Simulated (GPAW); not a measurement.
# How the smearing moves the magnetism of free-standing triangular Fe monolayer, spacing 2.52 A

Two starts of free-standing triangular Fe monolayer, spacing 2.52 A are run at each rung of the smearing. Which rung is enough?

Main program and level: GPAW 26.7.0; revPBE; plane waves with GPAW's PAW setups, scalar-relativistic.

Most raw output is cut from this account.

### 1. The starting structure

The cell holds 1 atom: 1 Fe. Its edges and angles: a = 2.520 Å, b = 2.520 Å, c = 14.000 Å, α = 90.0°, β = 90.0°, γ = 120.0°. model lattice. Vacuum lies along c.

### 2. Rung 1 (width 0.4 eV), start ferro +

A wide smearing converges easily but acts like a high temperature on the moments; each rung narrows it.

The input, order1.py:

```python
import json
import numpy as np
from ase import Atoms
from ase.parallel import paropen, parprint
from gpaw import GPAW

atoms = Atoms(['Fe'],
    cell=[[2.52, 0.0, 0.0],
         [-1.26, 2.182384, 0.0],
         [0.0, 0.0, 14.0]],
    scaled_positions=[[0.0, 0.0, 0.5]],
    pbc=True,
    magmoms=[2.8])
atoms.calc = GPAW(mode={'name': 'pw', 'ecut': 550},
    xc='revPBE',
    kpts={'size': (12, 12, 1), 'gamma': True},
    occupations={'name': 'fermi-dirac', 'width': 0.4},
    convergence={'density': 1e-05, 'energy': 1e-05},
    maxiter=200,
    symmetry={'tolerance': 1e-4},
    txt='order1.txt')
e = atoms.get_potential_energy(force_consistent=True)
res = {'free_energy': e, 'energy_sigma0': atoms.get_potential_energy(), 'fermi_energy': atoms.calc.get_fermi_level()}
res['moments'] = atoms.get_magnetic_moments().tolist()
res['total'] = atoms.get_magnetic_moment()
parprint('site moments (muB):', np.round(res['moments'], 3))
parprint(f"total moment: {res['total']:.3f} muB")
parprint(f'free energy: {e:.6f} eV')
atoms.calc.write('order1.gpw')
with paropen('results.json', 'w') as f:
    json.dump(res, f)
```

Run with:

```console
$ OMP_NUM_THREADS=1 python3 order1.py > order1.log
```

Run time: 10 s. Hardware: 1 MPI rank of Intel Xeon Platinum 8559C (Emerald Rapids), shared host; peak memory 0.18 GiB.

Numbers from this step:

```yaml
magnetization: 2.744 μB
final_state: ferromagnetic
largest_moment: 2.611 μB
```

After 13 cycles the largest moment stands at 2.61 μB.

### 3. Rung 1 (width 0.4 eV), start antiferro q=(0,1/2,0) +-

The second start gives the energy difference between the two end states, the quantity that is followed up the ladder. Its q is in fractions of the reciprocal vectors of the first run's cell.

order2.py is the script of step 2 with these lines changed:

```diff
@@ -6,12 +6,13 @@
 
-atoms = Atoms(['Fe'],
+atoms = Atoms(['Fe', 'Fe'],
     cell=[[2.52, 0.0, 0.0],
-         [-1.26, 2.182384, 0.0],
+         [-2.52, 4.364768, 0.0],
          [0.0, 0.0, 14.0]],
-    scaled_positions=[[0.0, 0.0, 0.5]],
+    scaled_positions=[[0.0, 0.0, 0.5],
+         [0.0, 0.5, 0.5]],
     pbc=True,
-    magmoms=[2.8])
+    magmoms=[2.8, -2.8])
 atoms.calc = GPAW(mode={'name': 'pw', 'ecut': 550},
     xc='revPBE',
-    kpts={'size': (12, 12, 1), 'gamma': True},
+    kpts={'size': (12, 6, 1), 'gamma': True},
     occupations={'name': 'fermi-dirac', 'width': 0.4},
@@ -20,3 +21,3 @@
     symmetry={'tolerance': 1e-4},
-    txt='order1.txt')
+    txt='order2.txt')
 e = atoms.get_potential_energy(force_consistent=True)
@@ -28,3 +29,3 @@
 parprint(f'free energy: {e:.6f} eV')
-atoms.calc.write('order1.gpw')
+atoms.calc.write('order2.gpw')
 with paropen('results.json', 'w') as f:
```

Run with:

```console
$ OMP_NUM_THREADS=1 python3 order2.py > order2.log
```

Wall time 55 s (1 MPI rank); peak memory 0.32 GiB.

Read from the output:

```
magnetization  : 0 μB
final state    : antiferromagnetic
largest moment : 2.472 μB
```

This start lies +33.3 meV a seeded atom from the first; its largest moment is 2.47 μB.

### 4. Rung 2 (width 0.2 eV), start ferro +

order1.py is the script of step 2 with these lines changed:

```diff
@@ -16,3 +16,3 @@
     kpts={'size': (12, 12, 1), 'gamma': True},
-    occupations={'name': 'fermi-dirac', 'width': 0.4},
+    occupations={'name': 'fermi-dirac', 'width': 0.2},
     convergence={'density': 1e-05, 'energy': 1e-05},
```

Run with:

```console
$ OMP_NUM_THREADS=1 python3 order1.py > order1.log
```

Elapsed: 10 s, on 1 MPI rank; peak memory 0.18 GiB.

This step gave:

* magnetization: 2.846 μB
* final state: ferromagnetic
* largest moment: 2.752 μB

The largest moment moves by +0.14 μB from rung 1, at 1.0 times its CPU time.

### 5. Rung 2 (width 0.2 eV), start antiferro q=(0,1/2,0) +-

order2.py is the script of step 3 with these lines changed:

```diff
@@ -17,3 +17,3 @@
     kpts={'size': (12, 6, 1), 'gamma': True},
-    occupations={'name': 'fermi-dirac', 'width': 0.4},
+    occupations={'name': 'fermi-dirac', 'width': 0.2},
     convergence={'density': 1e-05, 'energy': 1e-05},
```

Run with:

```console
$ OMP_NUM_THREADS=1 python3 order2.py > order2.log
```

It took 57 s on 1 MPI rank; peak memory 0.32 GiB.

Read from the output:

```yaml
magnetization: 0 μB
final_state: antiferromagnetic
largest_moment: 2.605 μB
```

This start lies +118.9 meV a seeded atom from the first, a change of +85.6 meV since rung 1; its largest moment is 2.60 μB.

### 6. Rung 3 (width 0.1 eV), start ferro +

order1.py is the script of step 4 with these lines changed:

```diff
@@ -16,3 +16,3 @@
     kpts={'size': (12, 12, 1), 'gamma': True},
-    occupations={'name': 'fermi-dirac', 'width': 0.2},
+    occupations={'name': 'fermi-dirac', 'width': 0.1},
     convergence={'density': 1e-05, 'energy': 1e-05},
```

Run with:

```console
$ OMP_NUM_THREADS=1 python3 order1.py > order1.log
```

The job ended after 10 s (1 MPI rank; peak memory 0.18 GiB).

This step gave:

| Property | Result |
| --- | --- |
| magnetization | 2.849 μB |
| final state | ferromagnetic |
| largest moment | 2.765 μB |

The largest moment moves by +0.01 μB from rung 2, at 1.00 times its CPU time.

### 7. Rung 3 (width 0.1 eV), start antiferro q=(0,1/2,0) +-

order2.py is the script of step 5 with these lines changed:

```diff
@@ -17,3 +17,3 @@
     kpts={'size': (12, 6, 1), 'gamma': True},
-    occupations={'name': 'fermi-dirac', 'width': 0.2},
+    occupations={'name': 'fermi-dirac', 'width': 0.1},
     convergence={'density': 1e-05, 'energy': 1e-05},
```

Run with:

```console
$ OMP_NUM_THREADS=1 python3 order2.py > order2.log
```

The job ended after 56 s (1 MPI rank; peak memory 0.32 GiB).

Numbers from this step:

```
magnetization  : 0 μB
final state    : antiferromagnetic
largest moment : 2.652 μB
```

This start lies +148.2 meV a seeded atom from the first, a change of +29.3 meV since rung 2; its largest moment is 2.65 μB.

### 8. Rung 4 (width 0.05 eV), start ferro +

order1.py is the script of step 6 with these lines changed:

```diff
@@ -16,3 +16,3 @@
     kpts={'size': (12, 12, 1), 'gamma': True},
-    occupations={'name': 'fermi-dirac', 'width': 0.1},
+    occupations={'name': 'fermi-dirac', 'width': 0.05},
     convergence={'density': 1e-05, 'energy': 1e-05},
```

Run with:

```console
$ OMP_NUM_THREADS=1 python3 order1.py > order1.log
```

Wall time 10 s (1 MPI rank); peak memory 0.18 GiB.

Numbers from this step:

```
magnetization  : 2.851 μB
final state    : ferromagnetic
largest moment : 2.766 μB
```

The largest moment is that of rung 3, at 0.99 times its CPU time.

### 9. Rung 4 (width 0.05 eV), start antiferro q=(0,1/2,0) +-

order2.py is the script of step 7 with these lines changed:

```diff
@@ -17,3 +17,3 @@
     kpts={'size': (12, 6, 1), 'gamma': True},
-    occupations={'name': 'fermi-dirac', 'width': 0.1},
+    occupations={'name': 'fermi-dirac', 'width': 0.05},
     convergence={'density': 1e-05, 'energy': 1e-05},
```

Run with:

```console
$ OMP_NUM_THREADS=1 python3 order2.py > order2.log
```

It took 55 s on 1 MPI rank; peak memory 0.32 GiB.

Numbers from this step:

```
magnetization  : 0 μB
final state    : antiferromagnetic
largest moment : 2.670 μB
```

This start lies +154.8 meV a seeded atom from the first, a change of +6.6 meV since rung 3; its largest moment is 2.67 μB.

### 10. Rung 5 (width 0.02 eV), start ferro +

order1.py is the script of step 8 with these lines changed:

```diff
@@ -16,3 +16,3 @@
     kpts={'size': (12, 12, 1), 'gamma': True},
-    occupations={'name': 'fermi-dirac', 'width': 0.05},
+    occupations={'name': 'fermi-dirac', 'width': 0.02},
     convergence={'density': 1e-05, 'energy': 1e-05},
```

Run with:

```console
$ OMP_NUM_THREADS=1 python3 order1.py > order1.log
```

Wall time 10 s (1 MPI rank); peak memory 0.18 GiB.

Numbers from this step:

```
magnetization  : 2.848 μB
final state    : ferromagnetic
largest moment : 2.766 μB
```

The largest moment is that of rung 4, at 1.0 times its CPU time.

### 11. Rung 5 (width 0.02 eV), start antiferro q=(0,1/2,0) +-

order2.py is the script of step 9 with these lines changed:

```diff
@@ -17,3 +17,3 @@
     kpts={'size': (12, 6, 1), 'gamma': True},
-    occupations={'name': 'fermi-dirac', 'width': 0.05},
+    occupations={'name': 'fermi-dirac', 'width': 0.02},
     convergence={'density': 1e-05, 'energy': 1e-05},
```

Run with:

```console
$ OMP_NUM_THREADS=1 python3 order2.py > order2.log
```

It took 58 s on 1 MPI rank; peak memory 0.32 GiB.

Read from the output:

```yaml
magnetization: 0 μB
final_state: antiferromagnetic
largest_moment: 2.675 μB
```

This start lies +158.0 meV a seeded atom from the first, a change of +3.2 meV since rung 4; its largest moment is 2.67 μB.

### 12. An attempt with other settings

A slip in the input shows what the program catches and what it lets pass.

The input, run.py:

```python
import json
import numpy as np
from ase import Atoms
from ase.parallel import paropen, parprint
from gpaw import GPAW

atoms = Atoms(['Fe'],
    cell=[[2.52, 0.0, 0.0],
         [-1.26, 2.182384, 0.0],
         [0.0, 0.0, 14.0]],
    scaled_positions=[[0.0, 0.0, 0.5]],
    pbc=True,
    magmoms=[2.8])
atoms.calc = GPAW(mode={'name': 'pw', 'ecut': 550},
    xc='PBE96',
    kpts={'size': (12, 12, 1), 'gamma': True},
    occupations={'name': 'fermi-dirac', 'width': 0.05},
    convergence={'density': 1e-05, 'energy': 1e-05},
    maxiter=60,
    symmetry={'tolerance': 1e-4},
    txt='run.txt')
e = atoms.get_potential_energy(force_consistent=True)
res = {'free_energy': e, 'energy_sigma0': atoms.get_potential_energy(), 'fermi_energy': atoms.calc.get_fermi_level()}
res['moments'] = atoms.get_magnetic_moments().tolist()
res['total'] = atoms.get_magnetic_moment()
parprint('site moments (muB):', np.round(res['moments'], 3))
parprint(f"total moment: {res['total']:.3f} muB")
parprint(f'free energy: {e:.6f} eV')
atoms.calc.write('run.gpw')
with paropen('results.json', 'w') as f:
    json.dump(res, f)
```

Run with:

```console
$ OMP_NUM_THREADS=1 python3 run.py > run.log
```

Run time: 1.2 s. Hardware: 1 MPI rank; peak memory 0.1 GiB.

The program refused the input before any cycle.

The program's message: “NameError: Unknown functional: PBE96.”

The fault put into the input: an unknown functional.

The functional must be one that the program lists.

### 13. The rungs together

Ladder, by row:

| rung | smearing (eV) | state from the first start | state from the second start | second less first (meV a seeded atom) | moment, first (μB) | moment, second (μB) | CPU time (s) |
| --- | --- | --- | --- | --- | --- | --- | --- |
| 1 | 0.4 | ferromagnetic | antiferromagnetic | 33.35 | 2.611 | 2.472 | 65.18 |
| 2 | 0.2 | ferromagnetic | antiferromagnetic | 118.9 | 2.752 | 2.605 | 67.1 |
| 3 | 0.1 | ferromagnetic | antiferromagnetic | 148.2 | 2.765 | 2.652 | 66.07 |
| 4 | 0.05 | ferromagnetic | antiferromagnetic | 154.8 | 2.766 | 2.67 | 65.23 |
| 5 | 0.02 | ferromagnetic | antiferromagnetic | 158 | 2.766 | 2.675 | 68.32 |

### 14. Outcome

| Property | Result |
| --- | --- |
| range of the moment in the table, first start | 2.61 to 2.77 μB |
| range of CPU time | 65 s to 68 s |
| range of the energy difference | 33.3 to 158 meV a seeded atom |
| first rung from which all stay within 7.9 meV of the last | 4 |

What this shows: From rung 4 on the result stays within 3.2 meV of the last rung, inside the margin of 7.9 meV set for it, at 95 % of the last rung's cost. The first start ends lower on every rung of the table; whether functional and cell give the true order is another question. The mesh stays the same, and a narrow smearing needs a finer one, so the last rung is no sure reference.

[Logs and program files are shortened in this print: banners, set-up blocks, solver, clock and traceback lines can be left out without a mark of their own.]

[Logs are printed without paths, hosts, clocks, repeated set-up lines and the standing remarks that a program may print on its own settings, such as how far it seeks lower states.]

[Hosts, paths, dates, database ids (printed as entryN), source tags and the programs' standing remarks are cut or masked in the printed files.]

[Where a cell is said to come from a database of computed structures, the database is the Materials Project.]
